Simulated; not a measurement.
## Stack of 1T-GeClBr under 2H-CrSSe, upper layer turned by 180° in a perpendicular field

The cell holds 6 atoms: 1 Br, 1 Ge, 1 Cl, 1 Se, 1 Cr and 1 S. Cell: a = 3.290 Å, b = 3.290 Å, c = 27.542 Å, α = 90.0°, β = 90.0°, γ = 120.0°. Regions: layer 1: 1T-GeClBr, 3 atoms (1 Br, 1 Ge and 1 Cl); layer 2: 2H-CrSSe, 3 atoms (1 Se, 1 Cr and 1 S). Vacuum lies along c.

```
Br Ge Cl Se Cr S
1.0
     3.29032    0.00000    0.00000
    -1.64516    2.84950    0.00000
     0.00000    0.00000   27.54220
Br Ge Cl Se Cr S
1 1 1 1 1 1
Direct
  0.66667 0.33333 0.32677
  0.00000 0.00000 0.39675
  0.33333 0.66667 0.46087
  0.00000 0.00000 0.56793
  0.33333 0.66667 0.62377
  0.00000 0.00000 0.67323
```

```
method                                     : plane-wave DFT, PBEsol-D3(BJ), built-in PAW (and 1 further level or step)
program                                    : unnamed code
settings of one run                        : cutoff 420 eV, 18×18×1 k-mesh, smearing width 0.02585 eV, 2 layers, stack of 1T-GeClBr under 2H-CrSSe, upper layer turned by 180°
cost                                       : 9 runs, 4.5 min in all on 4 threads of Arm Neoverse V2, shared host (the runs of this entry)
notes                                      : This run has no spin polarisation, although Cr can carry a moment. The program’s warnings: xc potential rough in thin density. Semilocal functionals give gaps that are too small, and excitons are not included. The main runs have no spin polarisation; a magnetic state could lie lower and would change these results. Spin-orbit coupling is left out.
gap without field                          : 0.0812 eV
ionisation energy, upper face              : 5.80 eV
electron affinity, upper face              : 5.71 eV
step between the vacuum levels             : 1.22 eV
equivalent conductor thickness, atoms held : 10.8 Å
```

The induced dipole equals that of a perfect conductor 10.79 Å thick, while the outer atoms lie 9.54 Å apart; an out-of-plane ε follows only once a thickness t is chosen, by 1 − 1/ε = 10.79 Å / t. The two faces differ: the vacuum level above lies 1.22 eV higher than the one below.

[Logs are printed without paths, hosts, clocks, repeated set-up lines and the standing remarks that a program may print on its own settings, such as how far it seeks lower states.]

[Hosts, paths, dates, database ids (printed as entryN), source tags and the programs' standing remarks are cut or masked in the printed files.]

[Maps of the electrostatic potential energy from the program leave out the sawtooth potential of an applied field or a dipole correction, so their vacuum need not be flat; planar profiles and work functions include it.]
